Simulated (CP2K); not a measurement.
# Inner-shell spectrum of triflate

Wanted: line positions and strengths at the C K edge of triflate.

Main program and level: CP2K 2026.2; linear-response TDDFT with core-valence separation, all-electron GAPW.

### Step 1. The starting structure

Bond lengths: O1–S2 1.469 Å, S2–O3 1.469 Å, S2–O4 1.469 Å, S2–C5 1.870 Å, C5–F6 1.372 Å, C5–F7 1.372 Å, C5–F8 1.372 Å. Angles: O1–S2–O3 113.1°, O1–S2–O4 113.1°, O1–S2–C5 105.5°, O3–S2–O4 113.1°, O3–S2–C5 105.5°, O4–S2–C5 105.5°, S2–C5–F6 113.0°, S2–C5–F7 113.0°, S2–C5–F8 113.0°, F6–C5–F7 105.7°, F6–C5–F8 105.7°, F7–C5–F8 105.7°.

### Step 2. Relaxing the start structure

The start structure is a rough guess, built from the bonding pattern.

Contents of run.inp:

```
&GLOBAL
  PROJECT mol
  RUN_TYPE GEO_OPT
  PRINT_LEVEL LOW
  PREFERRED_DIAG_LIBRARY SCALAPACK
&END GLOBAL
&MOTION
  &GEO_OPT
    OPTIMIZER BFGS
    MAX_ITER 60
    MAX_FORCE 6.0E-4
    MAX_DR 6.0E-3
    RMS_DR 3.0E-3
  &END GEO_OPT
&END MOTION
&FORCE_EVAL
  &DFT
    BASIS_SET_FILE_NAME BASIS_MOLOPT_UZH
    POTENTIAL_FILE_NAME POTENTIAL_UZH
    CHARGE -1
    &MGRID
      CUTOFF 320
      REL_CUTOFF 40
    &END MGRID
    &POISSON
      PERIODIC NONE
      PSOLVER WAVELET
    &END POISSON
    &SCF
      EPS_SCF 1.0E-6
      MAX_SCF 60
    &END SCF
    &XC
      &XC_FUNCTIONAL PBE
      &END XC_FUNCTIONAL
    &END XC
  &END DFT
  &SUBSYS
    &CELL
      ABC 11 11 11
      PERIODIC NONE
    &END CELL
    &TOPOLOGY
      &CENTER_COORDINATES
      &END CENTER_COORDINATES
    &END TOPOLOGY
    &COORD
      O     1.567200   -0.321200    1.163500
      S     0.976100   -0.034500   -0.150700
      O     1.341000    1.290400   -0.670500
      O     1.185800   -1.114100   -1.125200
      C    -0.870700    0.030800    0.134400
      F    -1.240100    1.000000    1.032400
      F    -1.378800   -1.144900    0.625900
      F    -1.580500    0.293500   -1.009700
    &END COORD
    &KIND O
      BASIS_SET TZV2P-MOLOPT-PBE-GTH-q6
      POTENTIAL GTH-PBE-q6
    &END KIND
    &KIND S
      BASIS_SET TZV2P-MOLOPT-PBE-GTH-q6
      POTENTIAL GTH-PBE-q6
    &END KIND
    &KIND C
      BASIS_SET TZV2P-MOLOPT-PBE-GTH-q4
      POTENTIAL GTH-PBE-q4
    &END KIND
    &KIND F
      BASIS_SET TZV2P-MOLOPT-PBE-GTH-q7
      POTENTIAL GTH-PBE-q7
    &END KIND
  &END SUBSYS
&END FORCE_EVAL
```

Started as:

```console
$ OMP_NUM_THREADS=2 cp2k.psmp -i run.inp -o run.out
```

Numbers of over 12 decimals in the logs are rounded to 6 here.

Output:

```text
 [... set-up and first SCF ...]
    14 DIIS/Diag.  0.16E-05    0.7     0.00000100      -136.7920977195 -1.80E-11
  *** SCF run converged in    14 steps ***
  Electronic density on regular grids:        -49.9999996250        0.0000003750
  Core density on regular grids:               48.9999999984       -0.0000000016
  Total charge density on r-space grids:       -0.9999996266
  Total charge density g-space grids:          -0.9999996266
  Overlap energy of the core charge distribution:               4.36994e-07
[...]
Total charge density on r-space grids:       -0.9999909513
  Total charge density g-space grids:          -0.9999909513
  Overlap energy of the core charge distribution:               4.57365e-07
  Self energy of the core charge distribution:               -355.189492
  Core Hamiltonian energy:                                     99.800260
  Hartree energy:                                             147.434199
  Exchange-correlation energy:                                -28.843069
  Total energy:                                              -136.798101
 ENERGY| Total FORCE_EVAL ( QS ) energy [hartree]           -136.798101
```

Elapsed: 3.3 min, on 2 threads of Arm Neoverse V1, shared host; peak memory 0.8 GiB.

The optimisation converged. Bond lengths (Å): O1–S2 1.467, S2–O3 1.468, S2–O4 1.467, S2–C5 1.889, C5–F6 1.371, C5–F7 1.383, C5–F8 1.371.

### Step 3. C K edge, PBEh(45%), aug-cc-pVDZ

One atom of each bonding pattern is excited: C5 (bonded to 3 F and S).

Contents of run.inp:

```
&GLOBAL
  PROJECT mol
  RUN_TYPE ENERGY
  PRINT_LEVEL LOW
  PREFERRED_DIAG_LIBRARY SCALAPACK
&END GLOBAL
&FORCE_EVAL
  &DFT
    BASIS_SET_FILE_NAME EMSL_BASIS_SETS
    POTENTIAL_FILE_NAME POTENTIAL
    AUTO_BASIS RI_XAS MEDIUM
    CHARGE -1
    &MGRID
      CUTOFF 300
      REL_CUTOFF 50
      NGRIDS 5
    &END MGRID
    &QS
      METHOD GAPW
    &END QS
    &POISSON
      PERIODIC NONE
      PSOLVER WAVELET
    &END POISSON
    &SCF
      SCF_GUESS ATOMIC
      EPS_SCF 1.0E-07
      MAX_SCF 60
    &END SCF
    &XC
      &XC_FUNCTIONAL
        &HYB_GGA_XC_PBEH
          _BETA 0.45
        &END HYB_GGA_XC_PBEH
      &END XC_FUNCTIONAL
      &HF
        FRACTION 0.45
        &MEMORY
          MAX_MEMORY 3600
        &END MEMORY
      &END HF
    &END XC
    &XAS_TDP
      &DONOR_STATES
        DEFINE_EXCITED BY_INDEX
        ATOM_LIST 5
        STATE_TYPES 1s
        N_SEARCH 12
        LOCALIZE
      &END DONOR_STATES
      TAMM_DANCOFF T
      N_EXCITED 30
      GRID C 150 200
      &KERNEL
        RI_REGION 3
        &XC_FUNCTIONAL
          &HYB_GGA_XC_PBEH
            _BETA 0.45
          &END HYB_GGA_XC_PBEH
        &END XC_FUNCTIONAL
        &EXACT_EXCHANGE
          FRACTION 0.45
        &END EXACT_EXCHANGE
      &END KERNEL
    &END XAS_TDP
    &LOCALIZE
    &END LOCALIZE
  &END DFT
  &SUBSYS
    &CELL
      ABC 12 12 12
      PERIODIC NONE
    &END CELL
    &TOPOLOGY
      &CENTER_COORDINATES
      &END CENTER_COORDINATES
    &END TOPOLOGY
    &COORD
      O     1.556226   -0.260289    1.184859
      S     1.012104   -0.039175   -0.159935
      O     1.283174    1.287023   -0.727311
      O     1.109226   -1.168474   -1.090886
      C    -0.851889    0.024217    0.140648
      F    -1.188771    1.024255    1.016352
      F    -1.365459   -1.157669    0.642444
      F    -1.554611    0.290112   -1.006171
    &END COORD
    &KIND O
      BASIS_SET aug-cc-pVDZ
      POTENTIAL ALL
    &END KIND
    &KIND S
      BASIS_SET aug-cc-pVDZ
      POTENTIAL ALL
    &END KIND
    &KIND C
      BASIS_SET aug-cc-pVDZ
      POTENTIAL ALL
    &END KIND
    &KIND F
      BASIS_SET aug-cc-pVDZ
      POTENTIAL ALL
    &END KIND
  &END SUBSYS
&END FORCE_EVAL
```

Output:

```text
[banner, memory and clock lines left out]
 [... set-up lines ...]
 [... banner ...]
 TOTAL NUMBERS AND MAXIMUM NUMBERS
  Total number of            - Atomic kinds:                                   4
                             - Atoms:                                          8
                             - Shell sets:                                    64
                             - Shells:                                        74
                             - Primitive Cartesian functions:                143
                             - Cartesian basis functions:                    204
                             - Spherical basis functions:                    188
  Maximum angular momentum of the orbital basis functions:                     2
 SCF PARAMETERS         Density guess:                                    ATOMIC
                        max_scf:                                              60
                        max_scf_history:                                       0
                        max_diis:                                              4
                        eps_scf:                                        1.00E-07
                        eps_scf_history:                                0.00E+00
                        eps_diis:                                       1.00E-01
                        eps_eigval:                                     1.00E-05
                        level_shift [a.u.]:                             0.000000
                        Mixing method:                           DIRECT_P_MIXING
                        No outer SCF
 Extrapolation method: initial_guess
 Number of electrons:                                                         74
 Number of occupied orbitals:                                                 37
 Number of molecular orbitals:                                                37
 Number of orbital functions:                                                188
 Number of independent orbital functions:                                    188
 SCF WAVEFUNCTION OPTIMIZATION
  Step     Update method      Time    Convergence         Total energy    Change
     1 P_Mix/Diag. 0.40E+00   18.1     0.48441244      -970.2654048709 -9.70E+02
     2 P_Mix/Diag. 0.40E+00    2.4     0.22526824      -966.3711645227  3.89E+00
     3 P_Mix/Diag. 0.40E+00    2.5     0.12826226      -964.1284599213  2.24E+00
     4 P_Mix/Diag. 0.40E+00    2.4     0.08047858      -962.8252022436  1.30E+00
     5 DIIS/Diag.  0.65E-02    2.4     0.05633952      -962.0594357941  7.66E-01
     6 DIIS/Diag.  0.35E-02    2.4     0.01038282      -960.9350742108  1.12E+00
     7 DIIS/Diag.  0.11E-01    2.4     0.01128095      -960.9342376369  8.37E-04
     8 DIIS/Diag.  0.33E-02    2.4     0.00459616      -960.9350907236 -8.53E-04
     9 DIIS/Diag.  0.11E-03    2.4     0.00007534      -960.9351740036 -8.33E-05
    10 DIIS/Diag.  0.39E-04    2.4     0.00001615      -960.9351740271 -2.35E-08
    11 DIIS/Diag.  0.18E-04    2.5     0.00000756      -960.9351740286 -1.44E-09
    12 DIIS/Diag.  0.58E-05    2.4     0.00000309      -960.9351740288 -2.46E-10
    13 DIIS/Diag.  0.95E-06    2.4     0.00000068      -960.9351740289 -5.29E-11
    14 DIIS/Diag.  0.70E-06    2.3     0.00000025      -960.9351740289 -2.50E-12
    15 DIIS/Diag.  0.37E-06    2.3     0.00000014      -960.9351740289  1.14E-13
    16 DIIS/Diag.  0.14E-06    2.3     0.00000006      -960.9351740289 -2.27E-13
  *** SCF run converged in    16 steps ***
  Electronic density on regular grids:        -50.5110547523       23.4889452477
  Core density on regular grids:               73.0000000000        0.0000000000
  Hard and soft densities (Lebedev):         -182.7168107807     -159.2278694063
  Total Rho_soft + Rho1_hard - Rho1_soft      -73.9999961268
  Total charge density (r-space):              -0.9999961268
  Total Rho_soft + Rho0_soft (g-space):        -0.9999966354
  Overlap energy of the core charge distribution:               1.80821e-06
  Self energy of the core charge distribution:               -733.476768
  Core Hamiltonian energy:                                   -269.070204
  Hartree energy:                                             113.415102
  Exchange-correlation energy:                                -16.757945
  Hartree-Fock Exchange energy:                               -38.400515
  GAPW| Exc from hard and soft atomic rho1:                   -32.780863
  GAPW| local Eh = 1 center integrals:                         16.136017
  Total energy:                                              -960.935174
  !===========================================================================!
  !                              XAS TDP                                      !
  !    Starting TDDFPT driven X-rays absorption spectroscopy calculations     !
  !===========================================================================!
  # Create and initialize the XAS_TDP environment
 LOCALIZE| The spread relative to a set of orbitals is computed
 LOCALIZE| Orbitals to be localized: Those with index between          1 and       12
 LOCALIZE| Spread defined by the Berry phase operator
 LOCALIZE| Optimal unitary transformation generated by Jacobi algorithm
  XAS_TDP| Reference calculation: Restricted Closed-Shell Kohn-Sham
  XAS_TDP| Tamm-Dancoff Approximation (TDA): On
  XAS_TDP| Transition Dipole Representation: VELOCITY
  XAS_TDP| EPS_PGF_XAS: 1.0E-05 (= EPS_PGF_ORB)
  XAS_TDP| EPS_FILTER: 1.0E-10
  XAS_TDP| Radial Grid(s) Info: Kind,  na,  nr
                                   C, 150, 200
  XAS_TDP| RI Region's Radius:  3.00 Ang
  XAS_TDP| XC Kernel Functional(s) used for the kernel:
 [... set-up lines ...]
  XAS_TDP| Exact Exchange Kernel: Yes
  EXACT_EXCHANGE| Scale: 0.450
  EXACT_EXCHANGE| Potential : Coulomb
  EXACT_EXCHANGE| EPS_SCREENING: 1.0E-08
  XAS_TDP| Overlap matrix occupation:  1.00
  # Localizing core orbitals for better identification
    Spread Functional     sum_in -w_i ln(|z_in|^2)    sum_in w_i(1-|z_in|^2)
                          sum_in w_i(1-|z_in|^2)/n
    Initial Spread (Berry) :                 1.4851984730        1.4812164980
                                             0.1234347082
    Localization by iterative Jacobi rotation
    Localization  for spin   1 converged in   3494 iterations
    Spread Functional     sum_in -w_i ln(|z_in|^2)    sum_in w_i(1-|z_in|^2)
                          sum_in w_i(1-|z_in|^2)/n
    Total Spread (Berry) :                   1.1891861077        1.1868642543
                                             0.0989053545
  # Diagonalize localized MOs wrt the KS matrix in the subspace of each excited
    atom for better donor state identification.
  # Assign the relevant subset of the   12  lowest energy MOs to excited atoms
                    Associated    Associated        Distance to   MO spread (Ang^2)
  Spin  MO index    atom index     atom kind    MO center (Ang)   -w_i ln(|z_ij|^2)
     1         8             5             C          2.111E-04           2.750E-02
  # Integrating the xc kernel on the atomic grids ...
      Excited atom, natoms in RI_REGION:
                 5                    8
  # Computing the RI 3-center Coulomb integrals ...
  # Computing the RI 3-center Exchange integrals for batch    1(/   1) of 1 atoms of kind: C
  # Start of calculations for donor state of type 1s for atom   5 of kind C
    The following localized MO(s) have been associated with the donor state(s)
    based on the overlap with the components of a minimal STO basis:
                                             Spin   MO index     overlap(sum)
                                                1          8          1.00000
    The next best overlap for spin 1 is 0.00000 for MO with index    1
    Mulliken population analysis retricted to the associated MO(s) yields:
                                                  Spin  MO index     charge
                                                     1         8      1.001
    Calculations done:
    First singlet XAS excitation energy (eV):                289.427675
  !===========================================================================!
  !     End of TDDFPT driven X-rays absorption spectroscopy calculations      !
  !===========================================================================!
 ENERGY| Total FORCE_EVAL ( QS ) energy [hartree]           -960.935174
```

Wall time 63 s (2 threads); peak memory 1.9 GiB; 1.8 min of CPU time.

188 basis functions. The leading line of an atom is its first one with 35 % of the strongest within 2.5 eV of its lowest line over the strength cut. The first lines with a strength over 0.0015, states within 0.01 eV together:

```
                    atom  energy (eV)  states  strength, one atom
C5 (bonded to 3 F and S)       289.43       1              0.0850
                               289.56       1              0.0853
                               290.87       1              0.0696
                               291.09       1              0.0027
                               292.35       1              0.0042
                               292.47       1              0.0029
                               292.49       1              0.0032
```

On this uncorrected scale the thresholds (GW2X ionisation energy less its shift, from the run below) lie at C5 289.1 eV; lines above them are discretised continuum.

Broadened with Gaussians of full width 0.5 eV, alike atoms added (oscillator strength per eV; rows of zeros left out):

```
E (eV)    sum
288.75  0.001
289.00  0.027
289.25  0.169
289.50  0.304
289.75  0.157
290.00  0.023
290.25  0.003
290.50  0.029
290.75  0.113
291.00  0.112
291.25  0.030
291.50  0.002
292.00  0.003
292.25  0.016
292.50  0.032
292.75  0.026
293.00  0.007
293.25  0.002
293.50  0.003
293.75  0.002
294.75  0.001
295.00  0.005
295.25  0.004
295.50  0.001
295.75  0.001
296.00  0.002
296.25  0.016
296.50  0.047
296.75  0.041
297.00  0.020
297.25  0.009
297.50  0.002
298.25  0.002
298.50  0.006
298.75  0.005
299.00  0.002
299.25  0.001
```

### Step 4. GW2X correction, C K edge

Changed: GW2X switched on. The orbitals of the earlier run with this functional and basis are copied in, so most of the SCF is skipped.

Edit run.inp of step 3 so:

```diff
@@ -25,3 +25,3 @@
     &SCF
-      SCF_GUESS ATOMIC
+      SCF_GUESS RESTART
       EPS_SCF 1.0E-07
@@ -64,2 +64,4 @@
       &END KERNEL
+      &GW2X
+      &END GW2X
     &END XAS_TDP
```

Output:

```text
 [... SCF ...]
 Total energy:                                              -960.935174
 [...]
  # Start of calculations for donor state of type 1s for atom   5 of kind C
    The following localized MO(s) have been associated with the donor state(s)
    based on the overlap with the components of a minimal STO basis:
                                             Spin   MO index     overlap(sum)
                                                1          8          1.00000
    The next best overlap for spin 1 is 0.00000 for MO with index    1
    Mulliken population analysis retricted to the associated MO(s) yields:
                                                  Spin  MO index     charge
                                                     1         8      1.001
    - GW2X correction for donor MO with spin  1 and MO index    8:
                             iteration                convergence (eV)
                                     1                       11.453908
                                     2                        1.302067
                                     3                        0.008207
      Final GW2X shift for this donor MO (eV):   6.300716
    Calculations done:
    First singlet XAS excitation energy (eV):                295.728391
    Ionization potentials for XPS (GW2X):                    295.381486
  !===========================================================================!
  !     End of TDDFPT driven X-rays absorption spectroscopy calculations      !
  !===========================================================================!
 ENERGY| Total FORCE_EVAL ( QS ) energy [hartree]           -958.330330
```

The job ended after 29 s (2 threads; peak memory 1.9 GiB; 48 s of CPU time).

The closing ENERGY line (-958.330 Ha) differs from the SCF total energy (-960.935 Ha); it is printed after the GW2X step and isn't used here.

Against PBEh(45%) in aug-cc-pVDZ, the leading line moves by +6.30 eV, to 295.73 eV.

```
atom  GW2X shift (eV)  core ionisation energy (eV)  leading line (eV)  term value (eV)
  C5             6.30                       295.38             295.73            -0.35
```

(Part 1 of 2 ends here.)

[Banner, clock and machine lines of the logs are left out without a mark of their own.]

[Logs are printed without paths, hosts, clocks, repeated set-up lines and the standing remarks that a program may print on its own settings, such as how far it seeks lower states.]

[Hosts, paths, dates, database ids (printed as entryN), source tags and the programs' standing remarks are cut or masked in the printed files.]
